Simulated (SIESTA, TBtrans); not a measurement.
# Transport through two Al(100) faces with their outer planes 2.6 Å apart, first of a series

How does the conductance change along a series of junctions, the first being two Al(100) faces with their outer planes 2.6 Å apart? The current runs along the third cell vector; the first and last atoms are layers of the leads.

Main program and level: SIESTA 5.4.2 and TBtrans 5.4.2; PBEsol, numerical atomic orbitals (DZP), PseudoDojo norm-conserving files converted to PSML; Green functions with half-infinite leads, in the first sound run; inputs show where later runs differ.

### Step 1. Set-up

The cell holds 12 atoms: 12 Al. Its edges and angles: a = 2.857 Å, b = 2.857 Å, c = 24.820 Å, α = 90.0°, β = 90.0°, γ = 90.0°. Regions: left electrode layer, 4 atoms (4 Al); scattering region, 4 atoms (4 Al); right electrode layer, 4 atoms (4 Al). The structure's axis is c.

Coordinates:

```
Al
1.0
     2.85671    0.00000    0.00000
     0.00000    2.85671    0.00000
     0.00000    0.00000   24.82000
Al
12
Direct
  0.00000 0.00000 0.04069
  0.50000 0.50000 0.12208
  0.00000 0.00000 0.20346
  0.50000 0.50000 0.28485
  0.00000 0.00000 0.36624
  0.50000 0.50000 0.44762
  0.00000 0.00000 0.55238
  0.50000 0.50000 0.63376
  0.00000 0.00000 0.71515
  0.50000 0.50000 0.79654
  0.00000 0.00000 0.87792
  0.50000 0.50000 0.95931
```

### Step 2. Bulk run of the lead

The half-infinite leads enter through self-energies, which come from the Hamiltonian of one bulk principal layer. This run also gives the lead's Fermi level, to which the junction is matched.

Input file ELEC.fdf:

```
SystemLabel ELEC
NumberOfAtoms 4
NumberOfSpecies 1
%block ChemicalSpeciesLabel
  1 13 Al
%endblock ChemicalSpeciesLabel
LatticeConstant 1.0 Ang
%block LatticeVectors
  2.856711 0.000000 0.000000
  0.000000 2.856711 0.000000
  0.000000 0.000000 8.080000
%endblock LatticeVectors
AtomicCoordinatesFormat Ang
%block AtomicCoordinatesAndAtomicSpecies
  0.000000 0.000000 1.010000 1
  1.428356 1.428356 3.030000 1
  0.000000 0.000000 5.050000 1
  1.428356 1.428356 7.070000 1
%endblock AtomicCoordinatesAndAtomicSpecies
XC.Functional GGA
XC.Authors PBEsol
PAO.BasisSize DZP
PAO.EnergyShift 0.01 Ry
PAO.SplitNorm 0.15
Mesh.Cutoff 250 Ry
ElectronicTemperature 300 K
Spin non-polarized
MaxSCFIterations 200
SCF.MustConverge true
SCF.DM.Tolerance 0.0001
SCF.H.Tolerance 0.001 eV
SCF.Mixer.Method Pulay
SCF.Mixer.Weight 0.05
SCF.Mixer.History 10
WriteMullikenPop 1
%block kgrid.MonkhorstPack
  10 0 0 0.0
  0 10 0 0.0
  0 0 12 0.0
%endblock kgrid.MonkhorstPack
Diag.ParallelOverK true
TS.HS.Save true
```

Launch:

```bash
$ OMP_NUM_THREADS=1 mpirun -n 2 siesta ELEC.fdf > s0.lead.out
```

The log of the run:

```text
[set-up: chosen lines alone; mixer, timer, moment and ruler lines and repeats of a warning are left out throughout]
                           *  WELCOME TO SIESTA  *
reinit: Reading from file ELEC.fdf
reinit: System Label: ELEC
%block PAO.Basis                 # Define Basis set
# WARNING: This information might be incomplete!
Al                    2                    # Species label, number of l-shells
 n=3   0   2                         # n, l, Nzeta
   6.130      4.453
   1.000      1.000
 n=3   1   2 P   1                   # n, l, Nzeta, Polarization, NzetaPol
   7.921      5.848
   1.000      1.000
%endblock PAO.Basis
siesta: System type = bulk
initatomlists: Number of atoms, orbitals, and projectors:      4    52    72
redata: Spin configuration                          = none
redata: Mesh Cutoff                                 =   250.0000 Ry
redata: Max. number of SCF Iter                     =      200
Total number of electrons:    12.000000
siesta: k-grid: Number of k-points = 660
Attempting to read DM from file... Failed...
InitMesh: MESH = 30 x 30 x 80 = 72000
InitMesh: Mesh cutoff (required, used) =   250.000   270.931 Ry
[...]
iscf     Eharris(eV)        E_KS(eV)     FreeEng(eV)     dDmax    Ef(eV) dHmax(eV)
   scf:    1     -240.546718     -252.154924     -252.159443  1.659493 -4.628673  0.090852
   scf:    2     -252.156316     -252.155621     -252.160141  0.002157 -4.630207  0.086034
   scf:    3     -252.167340     -252.161660     -252.166233  0.035710 -4.657917  0.001420
   scf:    4     -252.161667     -252.161663     -252.166234  0.000214 -4.657867  0.000592
   scf:    5     -252.161668     -252.161666     -252.166234  0.000234 -4.658158  0.000029
   scf:    6     -252.161666     -252.161666     -252.166234  0.000007 -4.658178  0.000001
SCF Convergence by DM+H criterion
max |DM_out - DM_in|         :     0.0000068604
max |H_out - H_in|      (eV) :     0.0000010857
SCF cycle converged after 6 iterations
[...]
siesta: E_KS(eV) =             -252.1617
[...]
Max    0.000001    constrained
[...]
siesta: Final energy (eV):
siesta:  Band Struct. =    -109.980619
siesta:       Kinetic =      92.482175
siesta:       Hartree =       0.373192
siesta:         Edftu =       0.000000
siesta:       Eso     =       0.000000
siesta:    Ext. field =       0.000000
siesta:         Exch. =    -100.103840
siesta:         Corr. =     -17.692827
siesta:     Bulk bias =       0.000000
siesta:   Exch.-corr. =    -117.796667
siesta:  Ion-electron =     -84.844149
siesta:       Ion-ion =    -142.376216
siesta:       Ekinion =       0.000000
siesta: D3 dispersion =       0.000000
siesta:         Total =    -252.161666
siesta:         Fermi =      -4.658178
[...]
WARNING: BASIS_ENTHALPY and BASIS_HARRIS_ENTHALPY files are deprecated. They will be removed in future releases.
[...]
Mulliken Atomic Populations:
Atom #   charge [q] valence [e]  Species
     1     0.000000    3.000000  Al
     2    -0.000000    3.000000  Al
     3     0.000000    3.000000  Al
     4    -0.000000    3.000000  Al
--------------------
 Total    -0.000000
[...]
Job completed
Job completed
```

Elapsed: 21 s, on 2 MPI ranks of Arm Neoverse V2, shared host; peak memory 0.42 GiB.

This step gave:

| Property | Result |
| --- | --- |
| free energy | -252.1662 eV |
| Fermi energy | -4.658 eV |
| orbitals | 52 |
| largest coupling past the next principal layer | 0 eV |

SIESTA lists orbital radii in bohr. The longest on the lead's atoms, 7.92 bohr, is 4.19 Å, so two such orbitals overlap up to 8.38 Å; the nearest atoms of layers two apart are 10.30 Å apart. The projectors of the pseudopotentials let the Hamiltonian reach a little farther than the overlap.

A principal layer may touch only the next one. The stored Hamiltonian has no element past the next layer.

### Step 3. The junction at zero bias, case gap 2.6 Å

This step: PBEsol, numerical atomic orbitals (DZP), PseudoDojo norm-conserving files converted to PSML; periodic run of the junction (SIESTA 5.4.2).

The junction runs as a periodic cell, and its Hamiltonian is saved for the transmission.

Input file DEV.fdf:

```
SystemLabel DEV
NumberOfAtoms 12
NumberOfSpecies 1
%block ChemicalSpeciesLabel
  1 13 Al
%endblock ChemicalSpeciesLabel
LatticeConstant 1.0 Ang
%block LatticeVectors
  2.856711 0.000000 0.000000
  0.000000 2.856711 0.000000
  0.000000 0.000000 24.820000
%endblock LatticeVectors
AtomicCoordinatesFormat Ang
%block AtomicCoordinatesAndAtomicSpecies
  0.000000 0.000000 1.010000 1
  1.428356 1.428356 3.030000 1
  0.000000 0.000000 5.050000 1
  1.428356 1.428356 7.070000 1
  0.000000 0.000000 9.090000 1
  1.428356 1.428356 11.110000 1
  0.000000 0.000000 13.710000 1
  1.428356 1.428356 15.730000 1
  0.000000 0.000000 17.750000 1
  1.428356 1.428356 19.770000 1
  0.000000 0.000000 21.790000 1
  1.428356 1.428356 23.810000 1
%endblock AtomicCoordinatesAndAtomicSpecies
XC.Functional GGA
XC.Authors PBEsol
PAO.BasisSize DZP
PAO.EnergyShift 0.01 Ry
PAO.SplitNorm 0.15
Mesh.Cutoff 250 Ry
ElectronicTemperature 300 K
Spin non-polarized
MaxSCFIterations 200
SCF.MustConverge true
SCF.DM.Tolerance 0.0001
SCF.H.Tolerance 0.001 eV
SCF.Mixer.Method Pulay
SCF.Mixer.Weight 0.05
SCF.Mixer.History 10
WriteMullikenPop 1
%block kgrid.MonkhorstPack
  10 0 0 0.0
  0 10 0 0.0
  0 0 2 0.0
%endblock kgrid.MonkhorstPack
%block TS.Elecs
  Left
  Right
%endblock TS.Elecs
%block TS.Elec.Left
  HS ELEC.TSHS
  chemical-potential Left
  semi-inf-direction -A3
  electrode-position 1
  bulk true
  Eta 0.0001 eV
  Out-of-core true
  tbt.Out-of-core false
%endblock TS.Elec.Left
%block TS.Elec.Right
  HS ELEC.TSHS
  chemical-potential Right
  semi-inf-direction +A3
  electrode-position end -1
  bulk true
  Eta 0.0001 eV
  Out-of-core true
  tbt.Out-of-core false
%endblock TS.Elec.Right
%block TS.ChemPots
  Left
  Right
%endblock TS.ChemPots
%block TS.ChemPot.Left
  mu V/2
  contour.eq
    begin
      C-Left
      T-Left
    end
%endblock TS.ChemPot.Left
%block TS.Contour.C-Left
  part circle
  from -30.0 eV + V/2 to -10 kT + V/2
  points 25
  method g-legendre
%endblock TS.Contour.C-Left
%block TS.Contour.T-Left
  part tail
  from prev to inf
  points 10
  method g-fermi
%endblock TS.Contour.T-Left
%block TS.ChemPot.Right
  mu -V/2
  contour.eq
    begin
      C-Right
      T-Right
    end
%endblock TS.ChemPot.Right
%block TS.Contour.C-Right
  part circle
  from -30.0 eV - V/2 to -10 kT - V/2
  points 25
  method g-legendre
%endblock TS.Contour.C-Right
%block TS.Contour.T-Right
  part tail
  from prev to inf
  points 10
  method g-fermi
%endblock TS.Contour.T-Right
TS.Elecs.Neglect.Principal true
TS.Contours.Eq.Pole 2.5 eV
%block TS.Contours.nEq
  neq
%endblock TS.Contours.nEq
%block TS.Contour.nEq.neq
  part line
  from -|V|/2 - 5 kT to |V|/2 + 5 kT
  delta 0.02 eV
  method mid-rule
%endblock TS.Contour.nEq.neq
Diag.ParallelOverK true
SaveElectrostaticPotential true
DM.UseSaveDM true
SolutionMethod diagon
TS.HS.Save true
```

Launch:

```bash
$ OMP_NUM_THREADS=1 mpirun -n 2 siesta DEV.fdf > s0.scf0.out
```

The log of the run:

```text
[set-up: chosen lines alone; mixer, timer, moment and ruler lines and repeats of a warning are left out throughout]
                           *  WELCOME TO SIESTA  *
reinit: Reading from file DEV.fdf
reinit: System Label: DEV
# WARNING: This information might be incomplete!
siesta: System type = bulk
initatomlists: Number of atoms, orbitals, and projectors:     12   156   216
redata: Spin configuration                          = none
redata: Mesh Cutoff                                 =   250.0000 Ry
redata: Max. number of SCF Iter                     =      200
Total number of electrons:    36.000000
siesta: k-grid: Number of k-points = 116
Attempting to read DM from file... Failed...
InitMesh: MESH = 30 x 30 x 240 = 216000
InitMesh: Mesh cutoff (required, used) =   250.000   258.417 Ry
[...]
iscf     Eharris(eV)        E_KS(eV)     FreeEng(eV)     dDmax    Ef(eV) dHmax(eV)
   scf:    1     -721.772885     -755.659786     -755.669173  1.658889 -4.593963  5.789831
   scf:    2     -745.239864     -753.301791     -753.309619  0.023562 -4.590985 12.561215
   scf:    3     -756.286166     -756.218932     -756.227345  0.014869 -4.589589  0.251914
   scf:    4     -756.231467     -756.225891     -756.234175  0.003118 -4.591938  0.174072
   scf:    5     -756.243595     -756.235791     -756.243881  0.008126 -4.599046  0.140307
   scf:    6     -756.246005     -756.241852     -756.249885  0.009832 -4.608514  0.220588
   scf:    7     -756.100037     -756.199507     -756.207208  0.008271 -4.614739  1.657551
   scf:    8     -756.247035     -756.246899     -756.254903  0.009074 -4.620652  0.051384
   scf:    9     -756.246946     -756.247040     -756.255094  0.003820 -4.624487  0.121238
   scf:   10     -756.247305     -756.247231     -756.255295  0.001785 -4.626272  0.056620
   scf:   11     -756.241585     -756.245131     -756.253232  0.000401 -4.626712  0.314354
   scf:   12     -756.247257     -756.247353     -756.255439  0.000673 -4.626393  0.012495
   scf:   13     -756.247330     -756.247352     -756.255438  0.000085 -4.626428  0.027365
   scf:   14     -756.247369     -756.247367     -756.255450  0.000044 -4.626470  0.001901
   scf:   15     -756.247365     -756.247366     -756.255450  0.000009 -4.626467  0.000415
SCF Convergence by DM+H criterion
max |DM_out - DM_in|         :     0.0000085741
max |H_out - H_in|      (eV) :     0.0004154056
SCF cycle converged after 15 iterations
[...]
siesta: E_KS(eV) =             -756.2474
[...]
Max    0.757539    constrained
[...]
siesta: Final energy (eV):
siesta:  Band Struct. =    -326.630984
siesta:       Kinetic =     274.381887
siesta:       Hartree =      15.344955
siesta:         Edftu =       0.000000
siesta:       Eso     =       0.000000
siesta:    Ext. field =       0.000000
siesta:         Exch. =    -298.929791
siesta:         Corr. =     -52.835788
siesta:     Bulk bias =       0.000000
siesta:   Exch.-corr. =    -351.765579
siesta:  Ion-electron =    -278.675885
siesta:       Ion-ion =    -415.532744
siesta:       Ekinion =       0.000000
siesta: D3 dispersion =       0.000000
siesta:         Total =    -756.247366
siesta:         Fermi =      -4.626467
siesta: Atomic forces (eV/Ang):
siesta:      1    0.000001    0.000001    0.005970
siesta:      2   -0.000001   -0.000001    0.012705
siesta:      3    0.000001    0.000001   -0.020018
siesta:      4   -0.000001   -0.000001   -0.082111
siesta:      5    0.000001    0.000001    0.055713
siesta:      6   -0.000000   -0.000000    0.757539
siesta:      7    0.000000    0.000000   -0.757539
siesta:      8   -0.000001   -0.000001   -0.055713
siesta:      9    0.000001    0.000001    0.082111
siesta:     10   -0.000001   -0.000001    0.020019
siesta:     11    0.000001    0.000001   -0.012705
siesta:     12   -0.000001   -0.000001   -0.005971
siesta: ----------------------------------------
siesta:    Tot   -0.000000   -0.000000   -0.000000
[...]
WARNING: BASIS_ENTHALPY and BASIS_HARRIS_ENTHALPY files are deprecated. They will be removed in future releases.
[...]
Mulliken Atomic Populations:
Atom #   charge [q] valence [e]  Species
     1     0.000314    2.999686  Al
     2     0.000453    2.999547  Al
     3     0.008247    2.991753  Al
     4     0.012964    2.987036  Al
     5     0.028900    2.971100  Al
     6    -0.050878    3.050878  Al
     7    -0.050879    3.050879  Al
     8     0.028900    2.971100  Al
     9     0.012964    2.987036  Al
    10     0.008247    2.991753  Al
    11     0.000453    2.999547  Al
    12     0.000315    2.999685  Al
--------------------
 Total    -0.000000
[...]
Job completed
Job completed
```

The job ended after 70 s (2 MPI ranks; peak memory 0.66 GiB).

This step gave:

* free energy: -756.2554 eV
* Fermi energy: -4.626 eV
* orbitals: 156
* lead step: 0.004217 eV

This run is periodic; the leads' self-energies come in only at the next step. Counted from each run's Fermi level, the end layer's on-site energies lie 0.0042 eV from those of the bulk electrode, a small step on average.

[end of part 1 of 3]

[Logs are printed without paths, hosts, clocks, repeated set-up lines and the standing remarks that a program may print on its own settings, such as how far it seeks lower states.]

[Hosts, paths, dates, database ids (printed as entryN), source tags and the programs' standing remarks are cut or masked in the printed files.]

[The hand estimate by Mott's formula is printed only where it lies within 25 % of the full integral.]
